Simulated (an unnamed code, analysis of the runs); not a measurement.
# Transmission past a defect: zigzag graphene nanoribbon (N = 4, H edges), B and B in place of neighbours C and C, part 5 of 5

Wanted: the relaxed defect and the transmission past it, beside the channels of the perfect wire.

unnamed code; DFT PBE, plane waves, PAW; relaxation of a wire's period (the session's first sound run).

So far, conductance of the junction (G₀): step 5 (transmission between the leads) 0.858. Also conductance of the lead as this run defines it (G₀): step 3 (the wire at its relaxed period) 1.00.

### 6. Landauer integrals

This step: Landauer integrals over the computed T(E), interpolated linearly between its energies (analysis of the runs above).

Conductance and thermopower are moments of T(E) over the thermal window; sliding the window along E stands for a gate that leaves T(E) rigid.

Numbers from this step:

| Item | Value |
| --- | --- |
| conductance at 300 K, interpolated from T(E) | 0.8579 G₀ |
| thermopower at 300 K | -0.2586 μV/K |
| Lorenz number over L0 | 1.038 |
| spin polarisation of the transmission | 13.70 % |

T(E) held rigid; rough near sharp steps of T(E). Table of conductance at 300 K by shift of the leads' level:

```tsv
shift of the leads' level (eV)	conductance at 300 K (G₀)
-0.900	0.444
-0.800	0.485
-0.750	0.507
-0.650	0.551
-0.550	0.595
-0.450	0.639
-0.400	0.662
-0.300	0.780
-0.200	1.15
-0.150	1.05
-0.050	0.864
0.050	0.870
0.150	0.959
0.200	0.920
0.300	0.805
0.400	0.814
0.450	0.891
0.550	0.919
0.650	0.917
0.750	0.912
0.800	0.910
0.900	0.906
```

T(E) held rigid; rough near sharp steps of T(E). Thermopower at 300 K against shift of the leads' level:

```tsv
shift of the leads' level (eV)	thermopower at 300 K (μV/K)
-0.900	-6.72
-0.800	-6.42
-0.750	-6.25
-0.650	-5.88
-0.550	-5.45
-0.450	-5.24
-0.400	-6.33
-0.300	-25.3
-0.200	-5.45
-0.150	19.9
-0.050	3.47
0.050	-5.33
0.150	1.74
0.200	5.63
0.300	15.6
0.400	-15.7
0.450	-7.58
0.550	-0.350
0.650	0.327
0.750	0.361
0.800	0.345
0.900	0.301
```

The two levels move by half the bias each and T(E) is held rigid. Current from the zero-bias T(E) against bias:

```tsv
bias (V)	current from the zero-bias T(E) (μA)
0.000	0
0.100	6.67
0.200	13.5
0.300	21.0
0.400	28.9
0.500	36.6
0.600	43.3
0.700	49.0
0.800	54.6
0.900	60.5
1.000	66.4
1.100	72.3
1.200	78.1
1.300	83.9
1.400	89.5
1.500	95.1
1.600	101
1.700	106
1.800	111
1.900	116
```

By hand, Mott's formula: S = −(π²k²T/3e) d ln T/dE, and π²k²T/3e = 7.33 μV/K × eV at 300 K. The computed T is 1.71 at -0.070 eV and 1.65 at +0.070 eV (both spins added), so d ln T/dE ≈ -0.255 per eV and S ≈ 1.87 μV/K, against -0.259 from the integrals.

The thermopower is -0.259 μV/K. The Lorenz ratio is 1.04, where the Wiedemann-Franz law gives 1. Moving the level by up to 0.1 eV either way gives -8.3 to 14 μV/K.

### 7. The same system on other settings: output.transmission.reduced_basis = false

This step: DFT PBE, plane waves, PAW; channels and complex bands of a perfect wire; changed: output.transmission.reduced_basis = false (unnamed code).

System of this step: zigzag graphene nanoribbon (N = 4, H edges). The cell holds 10 atoms: 2 H and 8 C. Cell: a = 16.240 Å, b = 7.000 Å, c = 2.462 Å, α = 90.0°, β = 90.0°, γ = 90.0°. Vacuum lies along a and b. The structure's axis is c.

The atoms of the run on the perfect lead are kept and the input is varied, to see whether the result depends on it.

File input.yaml:

```yaml
crystal:
  lattice:
    - [16.24, 0.0, 0.0]
    - [0.0, 7.0, 0.0]
    - [0.0, 0.0, 2.462435382]
  atoms:
    - { symbol: H, position: [0.214140537, 0.5, 0.0] }
    - { symbol: C, position: [0.28138967, 0.5, 0.0], spin: 0.13 }
    - { symbol: C, position: [0.455769488, 0.5, 0.0] }
    - { symbol: C, position: [0.544230512, 0.5, 0.0] }
    - { symbol: C, position: [0.71861033, 0.5, 0.0], spin: 0.13 }
    - { symbol: H, position: [0.785859463, 0.5, 0.0] }
    - { symbol: C, position: [0.323314848, 0.5, 0.5] }
    - { symbol: C, position: [0.412337909, 0.5, 0.5] }
    - { symbol: C, position: [0.587662091, 0.5, 0.5] }
    - { symbol: C, position: [0.676685152, 0.5, 0.5] }
magnetization:
  spin_polarized: true
kpoints:
  mp_grid: { grid: [1, 1, 33] }
scf:
  occupations: { method: fermi_dirac, width: 0.05 }
hamiltonian:
  xc: pbe
output:
  transmission:
    e_range: [-1.26, 1.26]
    de: 0.035
    kmesh: [1, 1]
    reduced_basis: false
    leads: [[0, 0]]
basis:
  ecutwfc: "350 eV"
```

Command:

```console
$ dft run input.yaml --threads 4 --pin off --max-ram 16384MiB --backend cpu --events-out ev --progress --plain --runs-dir out
```

Numbers of over 12 decimals in the logs are rounded to 6 here.

Log:

```text
[...]
Crystal: 10 atoms, lattice volume = 279.930 Å³
Basis set: ecut = 350 eV, 4159 PW (Γ)
Bands: 28, of which v1, the nominal top of the filled ones, is band 17 counted from 1 (16 counted from 0)
Symmetry: 8 space group operations
[...]
k-points: 17 of 33
[...]
Starting moments: Σ|m| = 0.26 μB on 2 of 10 sites
[...]
SCF iter   1: F=—  HF=-2044.288831 eV  |F-HF|=—  |Δ(HF+E_count)|=         —  Δρ=3.60e-2 (↑3.51e-2 ↓3.60e-2)  dr2=1.42e1  dr2_m=6.31e-3  M=0.203 μB ∫|m|=0.239 μB  β_m=1.00  ethr=3.10e-3  ⟨swp⟩=7.0  Hψ=5125  notcnv=0  defer=36
[...]
SCF iter  13: F=-2038.633077 eV  HF=-2038.633077 eV  |F-HF|=4.21e-9  |Δ(HF+E_count)|=   1.68e-8  Δρ=5.43e-7 (↑4.98e-7 ↓5.43e-7)  dr2=5.20e-9  dr2_m=6.17e-11  M=0.377 μB ∫|m|=0.548 μB  ethr=1.96e-11  ⟨swp⟩=4.2  Hψ=2919  notcnv=0
SCF 1 converged in 13 iterations: F = -2038.633077 eV  dr2 = 5.20e-9
[...]
transmission: 4 of 8 steps passed
transmission: 8 of 8 steps passed
SCF converged after 13 iterations
Magnetization: 0.3770 μB (17.1885 up, 16.8115 down)
Absolute magnetization: 0.5477 μB (∫|ρ↑−ρ↓|, with the PAW one-centre terms)
[...]
Per-site moments (μB) at R_I (Å): [(-0.00168189, 0.450501941967), (0.043701, 0.450501941967), (-0.00418312, 0.585312), (-0.00418312, 0.585312), (0.043701, 0.450502), (-0.00168189, 0.450502), (-0.017239, 0.580362), (0.012257, 0.585312), (0.012257, 0.585312), (-0.017239, 0.580362)]
Free energy (F): -2038.633077 eV
[...]
Internal energy: -2038.628236 eV  (E = F + TS)
E sigma→0 (E₀):  -2038.630656 eV
Entropy (-TS):   -0.004841 eV (-0.484 meV/atom)
Fermi energy:    -1.052713 eV
[...]
--- Band table (eV; the first three rows and the last of 34) ---
  k-point 0 ↑: bands = [... 13 lower, -5.5134, -4.5355, -4.4470, -4.3140, 1.5730, 1.7657, 2.2492, 2.3372, ... 7 higher]
  k-point 1 ↑: bands = [... 13 lower, -5.5845, -4.6012, -4.4652, -4.2936, 1.5704, 1.7858, 2.2706, 2.3576, ... 7 higher]
  k-point 2 ↑: bands = [... 13 lower, -5.7905, -4.7911, -4.5229, -4.2363, 1.5595, 1.8458, 2.3345, 2.4185, ... 7 higher]
  k-point 16 ↓: bands = [... 13 lower, -3.6910, -3.3121, -3.2780, -0.8782, -0.8146, 1.0073, 1.1524, 1.6995, ... 7 higher]
--- Transmission ---
  basis      : 825 plane waves across, 4 finite elements along
  points     : 1, standing for a mesh of 1 x 1
[...]
crystal 0  : H2C8, at the sites [0, 0], period 2.4624 Å: whole cells are its period
[...]
filled         : 0.7 meV under the level at which it is neutral
    channels       : 1.000000e0 up, 1.000000e0 down
[...]
```

Wall time 9 min (4 threads of Arm Neoverse V2, shared host); peak memory 5 GiB.

This step gave:

```
energy at zero smearing : -2038.6307 eV
total moment            : 0.3770 μB
absolute moment         : 0.5477 μB
```

Table of open channels of the lead by energy, zero at the Fermi level:

```tsv
energy (eV)	spin up	spin down
-1.26	1	1
-1.19	1	1
-1.08	1	1
-1.01	1	1
-0.91	1	1
-0.84	1	1
-0.73	1	1
-0.67	1	1
-0.56	1	1
-0.49	1	1
-0.39	2	1
-0.32	3	1
-0.21	1	1
-0.14	1	1
-0.04	1	1
0.00	1	1
0.04	1	1
0.14	1	1
0.21	1	4
0.32	1	1
0.39	1	1
0.49	1	1
0.56	1	1
0.67	1	1
0.73	1	1
0.84	1	1
0.91	1	1
1.01	1	1
1.08	1	1
1.19	1	1
1.26	1	1
```

It took 9 min against 9.3 min for the run it varies, and the conductance is 1.00 G₀ against 1.00 G₀.

The total moment, absolute moment, channels at the energy nearest the Fermi level, spin up and channels at the energy nearest the Fermi level, spin down stay within 0.2 % plus 0.001 of the run it varies.

### 8. What came out

```
conductance of the perfect wire                     : 1.00 G₀
conductance, B and B in place of neighbours C and C : 0.858 G₀
thermopower, B and B in place of neighbours C and C : -0.259 μV/K
```

In words: Summed over the computed window, 68 % of the lead's open channels pass the defect; the conductance at 300 K is 0.858 G₀. With B and B in place of neighbours C and C, 78 % of the conductance of that run's own lead (1.09 G₀) is left, but 85 % of the perfect wire's own run (1.00 G₀): the two leads differ, so the share is not well defined. Transport is coherent and elastic here: the atoms are frozen, so scattering by vibrations plays no part. In the perfect wire the moments were started parallel, and no opposed start was run; on zigzag edges the opposed order usually lies lower and opens a gap, so this is probably not the ground state. The free region is short: held atoms still bear up to 0.6 eV/Å after a relaxation. No search over magnetic orders was made; another may lie lower. In 1 run the program finds the step of the lead's Hamiltonian too large, so longer leads may change the transmission. A cutoff under the files' recommended one was taken to save time; its effect on T(E) was not tested here.

[Logs are printed without paths, hosts, clocks, repeated set-up lines and the standing remarks that a program may print on its own settings, such as how far it seeks lower states.]

[Hosts, paths, dates, database ids (printed as entryN), source tags and the programs' standing remarks are cut or masked in the printed files.]
